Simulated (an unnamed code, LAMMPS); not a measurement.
# A ladder of settings on Ni53Al47 (at. %) with crystalline order left by the classical run (60 atoms), part 2 of 3

Aim: see how far forces, energy and pressure of Ni53Al47 (at. %) with crystalline order left by the classical run (60 atoms) move when the settings change, and what each change costs. A setting counts as converged where the r.m.s. difference of forces stays under 1 % of the r.m.s. force.

unnamed code; Kohn-Sham DFT, PBE, PAW (set soft_2), plane waves.

The cell: 32 Ni and 28 Al. The quench rate of 5 K/ps far exceeds what a furnace or splat quench reaches. The starting topology of bonds comes from the classical model.

So far. Step 3 (Plane-wave single point): The r.m.s. force component of 0.28 eV/Å and the pressure of -3.9 GPa set the scale for the differences below.

### Step 4. Cutoff 600 eV

A higher cutoff tests whether the basis of the reference is converged. It goes from 420 to 600 eV.

Input file input.yaml:

```yaml
crystal:
  lattice:
    - [9.16945, 0.0, 0.0]
    - [0.0, 9.16945, 0.0]
    - [0.0, 0.0, 9.16945]
  atoms:
    [... the 60 atom lines of step 3 ...]
magnetization:
  spin_polarized: true
kpoints:
  mp_grid: { grid: [2, 2, 2] }
hamiltonian:
  xc: pbe
scf:
  occupations: { method: methfessel_paxton, width: 0.15 }
  lower_state_search: "off"
output:
  forces: true
  stress: true
  populations: true
  dos:
    method: { smearing: { sigma: 0.08 } }
    de: 0.1
    projected: { site_lists: { Al: [Al], Ni: [Ni] } }
  eigenvalues: true
basis:
  ecutwfc: "600 eV"
```

Command:

```console
> dft run input.yaml --threads 8 --pin off --max-ram 15872MiB --backend cpu --events-out ev --progress --plain --runs-dir out
```

Numbers of over 12 decimals in the logs are rounded to 6 here.

The log of the run:

```text
[...]
Crystal: 60 atoms, lattice volume = 770.956 Å³
Basis set: ecut = 600 eV, 25677 PW (Γ), exchange–correlation on 150×150×150 points (8 copies of the dense FFT grid, shifted against one another)
Bands: 408, of which v1, the nominal top of the filled ones, is band 330 counted from 1 (329 counted from 0)
Symmetry: 1 space group operations
[...]
k-points: 8
[...]
Starting moments: Σ|m| = 19.2 μB on 32 of 60 sites
[...]
SCF iter   1: F=—  HF=-201962.853841 eV  |F-HF|=—  |Δ(HF+E_count)|=         —  Δρ=1.02e-1 (↑2.89e-2 ↓1.02e-1)  dr2=1.37e2  dr2_m=1.11e1  M=4.216 μB ∫|m|=5.163 μB  β_m=0.30  ethr=3.10e-3  ⟨swp⟩=5.7  Hψ=26867  notcnv=0  defer=216
[...]
SCF iter   3: F=—  HF=-201950.272985 eV  |F-HF|=—  |Δ(HF+E_count)|=    2.73e0  S|Δr|=    0.00e0  Δρ=3.57e-2 (↑1.59e-2 ↓3.57e-2)  dr2=2.09e1  dr2_m=3.33e0  M=3.879 μB ∫|m|=5.043 μB  β_m=0.30  ethr=2.33e-3  ⟨swp⟩=2.8  Hψ=9627  notcnv=0  defer=994
[...]
SCF iter  11: F=—  HF=-201946.136436 eV  |F-HF|=—  |Δ(HF+E_count)|=   4.62e-2  S|Δr|=    0.00e0  Δρ=6.22e-3 (↑3.63e-3 ↓6.22e-3)  dr2=3.55e-2  dr2_m=1.70e-1  M=1.606 μB ∫|m|=2.251 μB  β_m=0.30  ethr=1.13e-5  ⟨swp⟩=2.0  Hψ=8473  notcnv=0  defer=989
[...]
SCF iter  13: F=—  HF=-201946.247086 eV  |F-HF|=—  |Δ(HF+E_count)|=   9.39e-2  S|Δr|=    0.00e0  Δρ=9.01e-3 (↑5.69e-3 ↓9.01e-3)  dr2=1.39e0  dr2_m=5.97e-2  M=0.920 μB ∫|m|=1.318 μB  β_m=0.16  ethr=1.80e-6  ⟨swp⟩=2.5  Hψ=12768  notcnv=0  defer=989  recentre
[...]
SCF iter  43: F=-201946.191295 eV  HF=-201946.191295 eV  |F-HF|=5.88e-9  |Δ(HF+E_count)|=  4.07e-10  S|Δr|=    0.00e0  Δρ=6.50e-7 (↑4.38e-7 ↓6.50e-7)  dr2=6.04e-9  dr2_m=7.60e-10  M=-0.000 μB ∫|m|=0.000 μB  β_m=0.59  ethr=1.00e-12  ⟨swp⟩=1.4  Hψ=13102  notcnv=0  recentre
SCF iter  44: F=-201946.191295 eV  HF=-201946.191295 eV  |F-HF|=7.77e-9  |Δ(HF+E_count)|=  3.49e-10  S|Δr|=    0.00e0  Δρ=5.86e-7 (↑5.57e-7 ↓5.86e-7)  dr2=8.05e-9  dr2_m=1.14e-10  M=0.000 μB ∫|m|=0.000 μB  ethr=1.00e-12  ⟨swp⟩=2.0  Hψ=15349  notcnv=0
[...]
SCF 1 converged in 44 iterations: F = -201946.191295 eV  dr2 = 8.05e-9
[...]
SCF converged after 44 iterations
Magnetization: 0.0000 μB (330.0000 up, 330.0000 down)
Absolute magnetization: 0.0001 μB (∫|ρ↑−ρ↓|, with the PAW one-centre terms)
[...]
Per-site moments (μB) at R_I (Å): [(1.267345249815877e-6, 1.011458), (-4.126732203594185e-8, 1.023499), (1.388673266123568e-6, 1.014329), (2.8670900745354623e-7, 1.015743), (-5.078455597302872e-7, 1.035961), [...]
Free energy (F): -201946.191295 eV
[...]
Internal energy: -201946.189928 eV  (E = F + TS)
E sigma→0 (E₀):  -201946.190953 eV
Entropy (-TS):   -0.001366 eV (-0.023 meV/atom)
Fermi energy:    12.805773 eV
[...]
Σ components = -201946.191295   (vs F -201946.191295, Δ=0.00e0)
--- Forces (eV/Å), atoms counted from 1 ---
  atom   1  Ni     0.47585851    -0.38428688     0.10714814
  atom   2  Ni    -0.25413300    -0.05159889     0.00198000
  atom   3  Ni     0.23413705    -0.28150242     0.42944570
  atom   4  Ni     0.26035065     0.22635720    -0.15962072
[...]
atom  60  Al    -0.28996273     0.21003847    -0.67630204
  max |Σ_I F_I| component: 2.76e-6 eV/Å
--- Stress (GPa, compression-positive) ---
       -7.402189      -1.553553       3.632729
       -1.553553      -1.206088       1.188062
        3.632729       1.188062      -3.108429
  P = ⅓ Tr σ = -3.9056 GPa (-39.056 kbar)
--- Band table (eV; the first three rows and the last of 16) ---
[...]
--- Löwdin populations: 60 sites ---
  site symbol       q [e]    m [muB]
     0     Ni     17.5385     0.0000
     1     Ni     17.5096    -0.0000
     2     Ni     17.5494     0.0000
[...]
59     Al      3.3399    -0.0000
  spilling = 0.008554 (of n_electrons = 660.000000)
```

It took 9.5 min on 8 threads of Arm Neoverse V1, shared host; peak memory 12 GiB; 74 min of CPU time.

The program notes that it cut back its work space to fit the memory limit.

Forces differ from the reference by 0.24 meV/Å r.m.s., 0.083 % of their size, well within a tolerance of 1 %; the energy by -1.2 meV/atom. It took 9.5 min and 44 cycles; the reference's time can't be set against it, since the two runs asked for unlike analyses.

### Step 5. Cutoff 200 eV

The basis is cut, and this run measures the price in accuracy. It goes from 420 to 200 eV.

input.yaml, as its differences from that of step 4:

```diff
@@ -21,3 +21,3 @@
   dos:
-    method: { smearing: { sigma: 0.08 } }
+    method: { smearing: { sigma: 0.15 } }
     de: 0.1
@@ -26,2 +26,2 @@
 basis:
-  ecutwfc: "600 eV"
+  ecutwfc: "200 eV"
```

The log of the run:

```text
Warning: basis.ecutwfc = 200 eV is below the records' recommended 420 eV, and the density's cutoff is lower with it unless basis.ecutrho_ratio is high enough to keep the records' density cutoff: compare with a run at a higher cutoff
[...]
Crystal: 60 atoms, lattice volume = 770.956 Å³
Basis set: ecut = 200 eV, 4945 PW (Γ), exchange–correlation on 90×90×90 points (8 copies of the dense FFT grid, shifted against one another)
Bands: 408, of which v1, the nominal top of the filled ones, is band 330 counted from 1 (329 counted from 0)
Symmetry: 1 space group operations
[...]
k-points: 8
[...]
Starting moments: Σ|m| = 19.2 μB on 32 of 60 sites
[...]
SCF iter   1: F=—  HF=-201514.655974 eV  |F-HF|=—  |Δ(HF+E_count)|=         —  Δρ=7.86e-2 (↑7.86e-2 ↓4.10e-2)  dr2=5.39e1  dr2_m=9.28e0  M=5.393 μB ∫|m|=6.707 μB  β_m=0.30  ethr=3.10e-3  ⟨swp⟩=5.1  Hψ=23243  notcnv=0  defer=211
[...]
SCF iter  33: F=-201458.591366 eV  HF=-201458.591366 eV  |F-HF|=1.05e-8  |Δ(HF+E_count)|=  9.31e-10  S|Δr|=    0.00e0  Δρ=7.55e-7 (↑7.55e-7 ↓6.52e-7)  dr2=1.18e-8  dr2_m=5.92e-10  M=-0.000 μB ∫|m|=0.000 μB  ethr=1.82e-12  ⟨swp⟩=1.0  Hψ=14288  notcnv=0
[...]
SCF 1 converged in 33 iterations: F = -201458.591366 eV  dr2 = 1.18e-8
[...]
SCF converged after 33 iterations
Magnetization: -0.0001 μB (330.0000 up, 330.0000 down)
Absolute magnetization: 0.0001 μB (∫|ρ↑−ρ↓|, with the PAW one-centre terms)
[...]
Per-site moments (μB) at R_I (Å): [(-2.1315335102027734e-6, 1.011458), (-1.3793021836480573e-6, 1.023499), (-2.1299275585284007e-6, 1.014329), (-8.479942986126539e-7, 1.015743), (-2.5642854677620252e-6, [...]
Free energy (F): -201458.591366 eV
[...]
Internal energy: -201458.569119 eV  (E = F + TS)
E sigma→0 (E₀):  -201458.585804 eV
Entropy (-TS):   -0.022246 eV (-0.371 meV/atom)
Fermi energy:    12.439032 eV
[...]
--- Forces (eV/Å), atoms counted from 1 ---
  atom   1  Ni    -0.17145745     0.42696368     0.43297060
  atom   2  Ni    -0.14674143     0.38618225    -0.25311953
  atom   3  Ni     0.39038461     0.45989003    -0.06299335
  atom   4  Ni    -0.23441122    -0.13857920     0.31321812
  atom   5  Ni    -0.34085847     0.20700203     0.26330434
  atom   6  Ni     0.12035837     0.34347020    -0.13916480
  atom   7  Ni     0.11070910    -0.50675790     0.33161286
  atom   8  Ni     0.26697538     0.28627957     0.03142140
  atom   9  Ni    -0.04940449    -0.19818806     0.09302924
  atom  10  Ni    -0.72477862    -0.47702602     0.23864877
  atom  11  Ni    -0.51536000     0.99489521    -0.56557241
  atom  12  Ni     0.04513246     0.12297003    -0.12528207
  atom  13  Ni     0.49107402     0.13805770     0.33638802
  atom  14  Ni    -0.08040521     0.13610107    -0.20956006
[...]
atom  59  Al    -0.13687533    -0.28748548     0.47845598
  atom  60  Al    -0.35047985     0.20561108    -0.81496960
  max |Σ_I F_I| component: 1.12e-3 eV/Å
--- Stress (GPa, compression-positive) ---
      -13.073545      -1.365151       2.075246
       -1.365151      -8.216424       0.814678
        2.075246       0.814678     -10.868007
  P = ⅓ Tr σ = -10.7193 GPa (-107.193 kbar)
--- Band table (eV; the first three rows and the last of 16) ---
[...]
--- Löwdin populations: 60 sites ---
  site symbol       q [e]    m [muB]
     0     Ni     17.6954    -0.0000
     1     Ni     17.6699    -0.0000
     2     Ni     17.7167    -0.0000
[...]
59     Al      3.2031    -0.0000
  spilling = 0.006775 (of n_electrons = 660.000000)
```

Run time: 98 s. Hardware: 8 threads; peak memory 4.3 GiB.

The program notes that the cutoff lies under the one recommended for these potentials.

Forces differ from the reference by 321 meV/Å r.m.s., 114 % of their size, far over a tolerance of 1 %; the energy by +8125 meV/atom and the pressure by -6.8 GPa. The setting is coarser than the default on purpose.

### Step 6. Γ point alone

Γ alone is the cheapest sampling; it is sound only if the cell is large enough.

input.yaml, the sections that differ from step 5:

```yaml
kpoints:
  mp_grid: { grid: [1, 1, 1] }
output:
  forces: true
  stress: true
  populations: true
  dos:
    method: { smearing: { sigma: 0.08 } }
    de: 0.1
    projected: { site_lists: { Al: [Al], Ni: [Ni] } }
  eigenvalues: true
# crystal, magnetization, hamiltonian, scf: as in step 5
# basis: removed
```

The log of the run:

```text
[...]
Crystal: 60 atoms, lattice volume = 770.956 Å³
Basis set: ecut = 420 eV, 15155 PW (Γ), exchange–correlation on 128×128×128 points (8 copies of the dense FFT grid, shifted against one another)
Bands: 408, of which v1, the nominal top of the filled ones, is band 330 counted from 1 (329 counted from 0)
Symmetry: 1 space group operations
[...]
k-points: 1
[...]
Starting moments: Σ|m| = 19.2 μB on 32 of 60 sites
[...]
SCF iter   1: F=—  HF=-201956.063085 eV  |F-HF|=—  |Δ(HF+E_count)|=         —  Δρ=1.01e-1 (↑2.54e-2 ↓1.01e-1)  dr2=1.25e2  dr2_m=1.21e1  M=4.225 μB ∫|m|=5.320 μB  β_m=0.30  ethr=3.10e-3  ⟨swp⟩=5.0  Hψ=3020  notcnv=0  defer=56
[...]
SCF iter  40: F=-201941.325564 eV  HF=-201941.325564 eV  |F-HF|=2.42e-8  |Δ(HF+E_count)|=   1.78e-9  S|Δr|=    0.00e0  Δρ=1.08e-6 (↑1.08e-6 ↓8.93e-7)  dr2=2.47e-8  dr2_m=4.93e-10  M=-0.000 μB ∫|m|=0.000 μB  ethr=1.00e-12  ⟨swp⟩=1.0  Hψ=2132  notcnv=0
[...]
SCF 1 converged in 40 iterations: F = -201941.325564 eV  dr2 = 2.47e-8
[...]
SCF converged after 40 iterations
Magnetization: -0.0002 μB (329.9999 up, 330.0001 down)
Absolute magnetization: 0.0002 μB (∫|ρ↑−ρ↓|, with the PAW one-centre terms)
[...]
Per-site moments (μB) at R_I (Å): [(-2.4582805404922337e-6, 1.011458), (-3.4986685446541503e-6, 1.023499), (-6.353277023837835e-6, 1.014329), (-3.347180267824307e-6, 1.015743), (-1.5561456392417496e-5, [...]
Free energy (F): -201941.325564 eV
[...]
Internal energy: -201941.264688 eV  (E = F + TS)
E sigma→0 (E₀):  -201941.310345 eV
Entropy (-TS):   -0.060875 eV (-1.015 meV/atom)
Fermi energy:    12.948499 eV
[...]
--- Forces (eV/Å), atoms counted from 1 ---
  atom   1  Ni     0.49289535    -0.26749321     0.15189884
  atom   2  Ni    -0.27372196     0.05115479     0.05826428
  atom   3  Ni     0.35724760    -0.11039028     0.38078312
  atom   4  Ni     0.39535374     0.33378451    -0.31208411
  atom   5  Ni    -0.42467967     0.18154240     0.18688070
  atom   6  Ni     0.06284017    -0.34064976    -0.44099954
  atom   7  Ni     0.49967161    -0.11515372    -0.45365727
  atom   8  Ni    -0.27993529    -0.28641036    -0.16826446
  atom   9  Ni    -0.19775324    -0.01405084    -0.23475227
  atom  10  Ni     0.05517969    -0.45543837    -0.11163671
  atom  11  Ni    -0.47362376     0.07622985     0.53648850
  atom  12  Ni     0.05329892    -0.19853315    -0.21311988
  atom  13  Ni     0.60608330     0.36592815    -0.09604420
  atom  14  Ni    -0.46703054     0.18883302    -0.35456500
[...]
atom  59  Al     0.09060326    -0.52991689     0.14065488
  atom  60  Al    -0.24170319     0.25934032    -0.58775657
  max |Σ_I F_I| component: 7.47e-6 eV/Å
--- Stress (GPa, compression-positive) ---
       -7.354942      -1.073855       4.083710
       -1.073855      -1.151647      -0.009756
        4.083710      -0.009756      -2.282954
  P = ⅓ Tr σ = -3.5965 GPa (-35.965 kbar)
--- Band table (eV) ---
[...]
--- Löwdin populations: 60 sites ---
  site symbol       q [e]    m [muB]
     0     Ni     17.5202    -0.0000
     1     Ni     17.4881    -0.0000
     2     Ni     17.5132    -0.0000
[...]
59     Al      3.3344    -0.0000
  spilling = 0.008645 (of n_electrons = 660.000000)
```

Wall time 38 s (8 threads); peak memory 2 GiB.

Forces differ from the reference by 112 meV/Å r.m.s., 40 % of their size, far over a tolerance of 1 %; the energy by +80 meV/atom and the pressure by +0.30 GPa. The setting is coarser than the default on purpose.

### Step 7. RPW86 exchange with PBE correlation+rVV10

The model changes to rPW86 exchange with PBE correlation+rVV10: the semilocal functional is swapped along with the treatment of dispersion, so the differences belong to both.

This step: Kohn-Sham DFT, rPW86 exchange with PBE correlation+rVV10, PAW (set soft_2), plane waves (unnamed code).

input.yaml, as its differences from that of step 6:

```diff
@@ -10,5 +10,6 @@
 kpoints:
-  mp_grid: { grid: [1, 1, 1] }
+  mp_grid: { grid: [2, 2, 2] }
 hamiltonian:
-  xc: pbe
+  xc: { exchange: rpw86, correlation: pbe }
+  dispersion: rvv10
 scf:
```

The log of the run:

```text
[...]
Crystal: 60 atoms, lattice volume = 770.956 Å³
Basis set: ecut = 420 eV, 15155 PW (Γ), exchange–correlation on 144×144×144 points (8 copies of the dense FFT grid, shifted against one another)
Bands: 408, of which v1, the nominal top of the filled ones, is band 330 counted from 1 (329 counted from 0)
Symmetry: 1 space group operations
[...]
k-points: 8
[... 3 lines on functional and potentials left out ...]
rVV10 density: all electrons in the spheres
[...]
Starting moments: Σ|m| = 19.2 μB on 32 of 60 sites
[...]
SCF iter   1: F=—  HF=-203026.148899 eV  |F-HF|=—  |Δ(HF+E_count)|=         —  Δρ=9.43e-2 (↑2.31e-2 ↓9.43e-2)  dr2=1.14e2  dr2_m=1.08e1  M=4.326 μB ∫|m|=5.330 μB  β_m=0.30  ethr=3.10e-3  ⟨swp⟩=5.6  Hψ=24367  notcnv=0  defer=282
[...]
SCF iter   3: F=—  HF=-203015.321486 eV  |F-HF|=—  |Δ(HF+E_count)|=    2.07e0  S|Δr|=    0.00e0  Δρ=3.46e-2 (↑1.63e-2 ↓3.46e-2)  dr2=1.87e1  dr2_m=3.38e0  M=3.826 μB ∫|m|=4.990 μB  β_m=0.30  ethr=2.17e-3  ⟨swp⟩=2.6  Hψ=10037  notcnv=0  defer=995
[...]
SCF iter  11: F=—  HF=-203011.803923 eV  |F-HF|=—  |Δ(HF+E_count)|=   3.82e-2  S|Δr|=    0.00e0  Δρ=5.50e-3 (↑4.25e-3 ↓5.50e-3)  dr2=1.03e-2  dr2_m=1.67e-1  M=1.524 μB ∫|m|=2.132 μB  β_m=0.30  ethr=6.91e-6  ⟨swp⟩=2.4  Hψ=9905  notcnv=0  defer=991
[...]
SCF iter  13: F=—  HF=-203011.908231 eV  |F-HF|=—  |Δ(HF+E_count)|=   9.22e-2  S|Δr|=    0.00e0  Δρ=8.74e-3 (↑6.34e-3 ↓8.74e-3)  dr2=1.47e0  dr2_m=5.14e-2  M=0.831 μB ∫|m|=1.189 μB  β_m=0.13  ethr=1.31e-6  ⟨swp⟩=2.7  Hψ=11141  notcnv=0  defer=991  recentre
[...]
SCF iter  38: F=-203011.851101 eV  HF=-203011.851101 eV  |F-HF|=1.28e-8  |Δ(HF+E_count)|=   2.50e-9  S|Δr|=    0.00e0  Δρ=9.46e-7 (↑7.19e-7 ↓9.46e-7)  dr2=1.45e-8  dr2_m=1.01e-9  M=-0.000 μB ∫|m|=0.000 μB  β_m=0.20  ethr=3.63e-12  ⟨swp⟩=1.0  Hψ=17009  notcnv=0
SCF iter  39: F=-203011.851101 eV  HF=-203011.851101 eV  |F-HF|=1.11e-9  |Δ(HF+E_count)|=  1.46e-10  S|Δr|=    0.00e0  Δρ=2.73e-7 (↑2.73e-7 ↓2.51e-7)  dr2=9.95e-10  dr2_m=2.20e-10  M=-0.000 μB ∫|m|=0.000 μB  ethr=2.20e-12  ⟨swp⟩=1.0  Hψ=12348  notcnv=0
[...]
SCF 1 converged in 39 iterations: F = -203011.851101 eV  dr2 = 9.95e-10
[...]
SCF converged after 39 iterations
Magnetization: -0.0000 μB (330.0000 up, 330.0000 down)
Absolute magnetization: 0.0001 μB (∫|ρ↑−ρ↓|, with the PAW one-centre terms)
[...]
Per-site moments (μB) at R_I (Å): [(-6.304663462879633e-7, 1.011458), (-2.179637415416226e-6, 1.023499), (4.065596960125594e-8, 1.014329), (-1.6353680237704745e-6, 1.015743), (-1.6501800271581704e-6, 1.035961), [...]
Free energy (F): -203011.851101 eV
[...]
Internal energy: -203011.849827 eV  (E = F + TS)
E sigma→0 (E₀):  -203011.850783 eV
Entropy (-TS):   -0.001274 eV (-0.021 meV/atom)
Fermi energy:    12.832374 eV
[...]
Σ components = -203011.851101   (vs F -203011.851101, Δ=0.00e0)
--- Forces (eV/Å), atoms counted from 1 ---
  atom   1  Ni     0.51378396    -0.43700948     0.11530860
  atom   2  Ni    -0.26696002    -0.10635461    -0.01911790
  atom   3  Ni     0.20978409    -0.34834557     0.47571737
  atom   4  Ni     0.26711097     0.29211913    -0.18264763
[...]
atom  60  Al    -0.27195643     0.21222287    -0.60223823
  max |Σ_I F_I| component: 8.59e-5 eV/Å
--- Stress (GPa, compression-positive) ---
       -6.524750      -1.652605       3.681585
       -1.652604      -0.291555       1.283749
        3.681585       1.283749      -2.218516
  P = ⅓ Tr σ = -3.0116 GPa (-30.116 kbar)
--- Band table (eV; the first three rows and the last of 16) ---
[...]
--- Löwdin populations: 60 sites ---
  site symbol       q [e]    m [muB]
     0     Ni     17.5352    -0.0000
     1     Ni     17.5064    -0.0000
     2     Ni     17.5451     0.0000
[...]
59     Al      3.3459     0.0000
  spilling = 0.008473 (of n_electrons = 660.000000)
```

Wall time 4.8 min (8 threads); peak memory 11 GiB; 38 min of CPU time.

Keys that differ from the reference: hamiltonian.dispersion = "rvv10", hamiltonian.xc removed, hamiltonian.xc.correlation = "pbe" and hamiltonian.xc.exchange = "rpw86".

Forces differ from the reference by 35 meV/Å r.m.s., 12 % of their size; the pressure by +0.89 GPa.

[end of part 2 of 3]

[Logs are printed without paths, hosts, clocks, repeated set-up lines and the standing remarks that a program may print on its own settings, such as how far it seeks lower states.]

[Hosts, paths, dates, database ids (printed as entryN), source tags and the programs' standing remarks are cut or masked in the printed files.]
